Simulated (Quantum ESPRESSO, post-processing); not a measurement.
# 2H-WTe2, 1 layer against a metal electrode: a series in the charge of the slab, part 3 of 3

What law, if any, do the results for 2H-WTe2, 1 layer against a metal electrode follow against the charge of the slab?

Quantum ESPRESSO 7.5; plane-wave DFT, PBE, GBRV ultrasoft pseudopotentials.

So far. Step 4 (Ground state, 1 ×10¹³ e/cm²): Inside the slab this potential holds the local part of the pseudopotentials, which can be repulsive at the nuclei; only its value in the vacuum has a meaning of its own.

**5. Self-consistent run, -1.5 ×10¹³ e/cm²**

File m1.esm.in:

```
&control
  prefix = 'm1.esm'
  outdir = './out'
  pseudo_dir = './pseudo'
  calculation = 'scf'
  tprnfor = .true.
/
&system
  ibrav = 0
  nat = 3
  ntyp = 2
  ecutwfc = 40
  ecutrho = 200
  occupations = 'smearing'
  smearing = 'fd'
  degauss = 0.004
  assume_isolated = 'esm'
  esm_bc = 'bc3'
  tot_charge = -0.01637
/
&electrons
  conv_thr = 1e-08
  mixing_beta = 0.4
  electron_maxstep = 120
  mixing_mode = 'plain'
  startingpot = 'file'
/
ATOMIC_SPECIES
  Te  127.6000  te_pbe_v1.uspp.F.UPF
  W   183.8400  w_pbe_v1.2.uspp.F.UPF
CELL_PARAMETERS angstrom
  3.52278601800000 0.00000000000000 0.00000000000000
  -1.76139300900000 3.05082218400000 0.00000000000000
  0.00000000000000 0.00000000000000 19.98363184400000
ATOMIC_POSITIONS crystal
  Te  0.333333333300 0.666666666700 0.008622934014
  W   0.000000000000 0.000000000000 0.100081907814
  Te  0.333333333300 0.666666666700 0.191540881614
K_POINTS automatic
  24 24 1 0 0 0
```

On the command line:

```console
$ cp -r out/m2.esm.save out/m1.esm.save
$ OMP_NUM_THREADS=1 mpirun -n 4 pw.x -nk 4 -in m1.esm.in > m1.esm.out
```

Log:

```text
[banner, memory and clock lines left out]
Program PWSCF v.7.5 starts
[...]
Message from routine setup:
[...]
number of electrons       =        26.02
     number of Kohn-Sham states=           17
     kinetic-energy cutoff     =      40.0000  Ry
     charge density cutoff     =     200.0000  Ry
[...]
number of k points=    61  Fermi-Dirac smearing, width (Ry)=  0.0040
[...]
Dense  grid:    68935 G-vectors     FFT dimensions: (  30,  30, 180)
[...]
The initial density is read from file :
[...]
negative rho (up, down):  6.856E-02 0.000E+00
     Starting wfcs are   21 randomized atomic wfcs
[...]
negative rho (up, down):  6.850E-02 0.000E+00
[...]
estimated scf accuracy    <       0.02599639 Ry
[...]
negative rho (up, down):  6.855E-02 0.000E+00
[...]
estimated scf accuracy    <       0.28377478 Ry
[...]
negative rho (up, down):  6.856E-02 0.000E+00
[...]
estimated scf accuracy    <       0.00883962 Ry
[...]
negative rho (up, down):  6.855E-02 0.000E+00
[...]
estimated scf accuracy    <       0.00013440 Ry
[...]
negative rho (up, down):  6.854E-02 0.000E+00
[...]
estimated scf accuracy    <       0.00076508 Ry
[...]
negative rho (up, down):  6.852E-02 0.000E+00
[...]
estimated scf accuracy    <       0.00025118 Ry
[...]
negative rho (up, down):  6.852E-02 0.000E+00
[...]
estimated scf accuracy    <       0.00001234 Ry
[...]
negative rho (up, down):  6.852E-02 0.000E+00
[...]
estimated scf accuracy    <       0.00000155 Ry
[...]
negative rho (up, down):  6.852E-02 0.000E+00
[...]
estimated scf accuracy    <       0.00000190 Ry
[...]
negative rho (up, down):  6.852E-02 0.000E+00
[...]
estimated scf accuracy    <       0.00000193 Ry
[...]
negative rho (up, down):  6.843E-02 0.000E+00
[...]
estimated scf accuracy    <       0.00000213 Ry
[...]
negative rho (up, down):  6.848E-02 0.000E+00
[...]
estimated scf accuracy    <       0.00000054 Ry
[...]
negative rho (up, down):  6.850E-02 0.000E+00
[...]
estimated scf accuracy    <       0.00000015 Ry
[...]
negative rho (up, down):  6.849E-02 0.000E+00
[...]
estimated scf accuracy    <       0.00000015 Ry
[...]
negative rho (up, down):  6.849E-02 0.000E+00
[...]
estimated scf accuracy    <       0.00000002 Ry
[...]
negative rho (up, down):  6.850E-02 0.000E+00
[...]
the Fermi energy is    -2.1866 ev
!    total energy              =    -212.14437357 Ry
     estimated scf accuracy    <          7.5E-09 Ry
     smearing contrib. (-TS)   =      -0.00025954 Ry
     internal energy E=F+TS    =    -212.14411403 Ry
[...]
one-electron contribution =   -6074.37040911 Ry
     hartree contribution      =    3033.98910655 Ry
     xc contribution           =     -70.19052012 Ry
     ewald contribution        =    2898.42770864 Ry
     convergence has been achieved in  16 iterations
     negative rho (up, down):  6.850E-02 0.000E+00
[...]
Total force =     0.007650     Total SCF correction =     0.000230
[...]
```

Elapsed: 1.9 min, on 4 MPI ranks of Arm Neoverse V1, shared host; peak memory 0.91 GiB.

This step gave:

```
Fermi energy                                                   : -2.187 eV
vacuum line at the lower end of the cell, over the Fermi level : 3.506 eV
slope of the potential above                                   : -0.2744 eV/Å
vacuum line at the upper end of the cell, over the Fermi level : 2.187 eV
```

Inside the slab this potential holds the local part of the pseudopotentials, which can be repulsive at the nuclei; only its value in the vacuum has a meaning of its own.

**6. Ground state, -3 ×10¹³ e/cm²**

m0.esm.in is the input of step 5 with these lines changed:

```diff
@@ -1,3 +1,3 @@
 &control
-  prefix = 'm1.esm'
+  prefix = 'm0.esm'
   outdir = './out'
@@ -18,3 +18,3 @@
   esm_bc = 'bc3'
-  tot_charge = -0.01637
+  tot_charge = -0.03274
 /
```

On the command line:

```console
$ cp -r out/m1.esm.save out/m0.esm.save
$ OMP_NUM_THREADS=1 mpirun -n 4 pw.x -nk 4 -in m0.esm.in > m0.esm.out
```

Log:

```text
[banner, memory and clock lines left out]
Program PWSCF v.7.5 starts
[...]
Message from routine setup:
[...]
number of electrons       =        26.03
     number of Kohn-Sham states=           17
     kinetic-energy cutoff     =      40.0000  Ry
     charge density cutoff     =     200.0000  Ry
[...]
number of k points=    61  Fermi-Dirac smearing, width (Ry)=  0.0040
[...]
Dense  grid:    68935 G-vectors     FFT dimensions: (  30,  30, 180)
[...]
The initial density is read from file :
[...]
negative rho (up, down):  6.854E-02 0.000E+00
     Starting wfcs are   21 randomized atomic wfcs
[...]
negative rho (up, down):  6.847E-02 0.000E+00
[...]
estimated scf accuracy    <       0.02683855 Ry
[...]
negative rho (up, down):  6.852E-02 0.000E+00
[...]
estimated scf accuracy    <       0.29443251 Ry
[...]
negative rho (up, down):  6.855E-02 0.000E+00
[...]
estimated scf accuracy    <       0.00883178 Ry
[...]
negative rho (up, down):  6.853E-02 0.000E+00
[...]
estimated scf accuracy    <       0.00021230 Ry
[...]
negative rho (up, down):  6.852E-02 0.000E+00
[...]
estimated scf accuracy    <       0.00075971 Ry
[...]
negative rho (up, down):  6.849E-02 0.000E+00
[...]
estimated scf accuracy    <       0.00021420 Ry
[...]
negative rho (up, down):  6.849E-02 0.000E+00
[...]
estimated scf accuracy    <       0.00000759 Ry
[...]
negative rho (up, down):  6.849E-02 0.000E+00
[...]
estimated scf accuracy    <       0.00000186 Ry
[...]
negative rho (up, down):  6.849E-02 0.000E+00
[...]
estimated scf accuracy    <       0.00000163 Ry
[...]
negative rho (up, down):  6.847E-02 0.000E+00
[...]
estimated scf accuracy    <       0.00000167 Ry
[...]
negative rho (up, down):  6.845E-02 0.000E+00
[...]
estimated scf accuracy    <       0.00000117 Ry
[...]
negative rho (up, down):  6.847E-02 0.000E+00
[...]
estimated scf accuracy    <       0.00000168 Ry
[...]
negative rho (up, down):  6.847E-02 0.000E+00
[...]
estimated scf accuracy    <       0.00000031 Ry
[...]
negative rho (up, down):  6.847E-02 0.000E+00
[...]
estimated scf accuracy    <       0.00000008 Ry
[...]
negative rho (up, down):  6.847E-02 0.000E+00
[...]
estimated scf accuracy    <       0.00000008 Ry
[...]
negative rho (up, down):  6.847E-02 0.000E+00
[...]
estimated scf accuracy    <       0.00000005 Ry
[...]
negative rho (up, down):  6.847E-02 0.000E+00
[...]
estimated scf accuracy    <       0.00000035 Ry
[...]
negative rho (up, down):  6.847E-02 0.000E+00
[...]
the Fermi energy is    -0.8647 ev
!    total energy              =    -212.14623744 Ry
     estimated scf accuracy    <          6.3E-09 Ry
     smearing contrib. (-TS)   =      -0.00043488 Ry
     internal energy E=F+TS    =    -212.14580256 Ry
[...]
one-electron contribution =   -6076.83407329 Ry
     hartree contribution      =    3036.45845545 Ry
     xc contribution           =     -70.19789337 Ry
     ewald contribution        =    2898.42770864 Ry
     convergence has been achieved in  18 iterations
     negative rho (up, down):  6.847E-02 0.000E+00
[...]
Total force =     0.007890     Total SCF correction =     0.000391
[...]
```

It took 2.1 min on 4 MPI ranks; peak memory 0.91 GiB; 8.3 min of CPU time.

Read from the output:

| Property | Result |
| --- | --- |
| Fermi energy | -0.8647 eV |
| vacuum line at the lower end of the cell, over the Fermi level | 3.488 eV |
| slope of the potential above | -0.5488 eV/Å |
| vacuum line at the upper end of the cell, over the Fermi level | 0.8660 eV |

Inside the slab this potential holds the local part of the pseudopotentials, which can be repulsive at the nuclei; only its value in the vacuum has a meaning of its own.

**7. The series side by side**

The series in one table:

| the charge of the slab (positive: electrons removed) | electrode's level over the Fermi level (eV) | far face's level over the Fermi level (eV) | field in the gap (eV/Å) |
| --- | --- | --- | --- |
| -3 ×10¹³ e/cm² | 0.866 | 3.488 | -0.5488 |
| -1.5 ×10¹³ e/cm² | 2.187 | 3.506 | -0.2744 |
| 0 ×10¹³ e/cm² | 4.038 | 4.038 | 7.281e-05 |
| 1 ×10¹³ e/cm² | 5.455 | 4.568 | 0.183 |
| 2 ×10¹³ e/cm² | 6.397 | 4.615 | 0.3661 |
| 3 ×10¹³ e/cm² | 7.327 | 4.648 | 0.5491 |
| 4.5 ×10¹³ e/cm² | 8.719 | 4.687 | 0.8236 |
| 6 ×10¹³ e/cm² | 10.11 | 4.707 | 1.098 |
| 7 ×10¹³ e/cm² | 11.04 | 4.727 | 1.281 |
| 8 ×10¹³ e/cm² | 11.97 | 4.737 | 1.464 |

**8. By hand**

Last interval: C = Δσ/ΔV = 0.00102 e/Å² / 0.931 V × 1602 = 1.75 µF/cm².

**9. Outcome**

* mean capacitance at positive charge: 1.66 μF/cm²
* effective gap ε₀/C: 5.33 Å
* top atoms to electrode: 6.16 Å

In words: The series holds 10 members; mean capacitance at positive charge: 1.66 μF/cm²; effective gap ε₀/C: 5.33 Å; top atoms to electrode: 6.16 Å (PBE, GBRV ultrasoft). Interval by interval C lies between 1.15 and 1.85 µF/cm², least between 0 and 1×10¹³ e/cm², where the slab has few states at the Fermi level. The far face's level moves by 1.25 eV over the series, so the slab's own states take part of the voltage. The labels count charge on the starting cell; on the relaxed cell the densities are 1.015 times as large. Vacuum fills the gap; ions don't answer the charge; added electrons can spill towards the electrode at the most negative charges.

[Logs are printed without paths, hosts, clocks, repeated set-up lines and the standing remarks that a program may print on its own settings, such as how far it seeks lower states.]

[Hosts, paths, dates, database ids (printed as entryN), source tags and the programs' standing remarks are cut or masked in the printed files.]

[Maps of the electrostatic potential energy from the unnamed code leave out the sawtooth potential of an applied field or a dipole correction, so their vacuum need not be flat; planar profiles and work functions include it.]
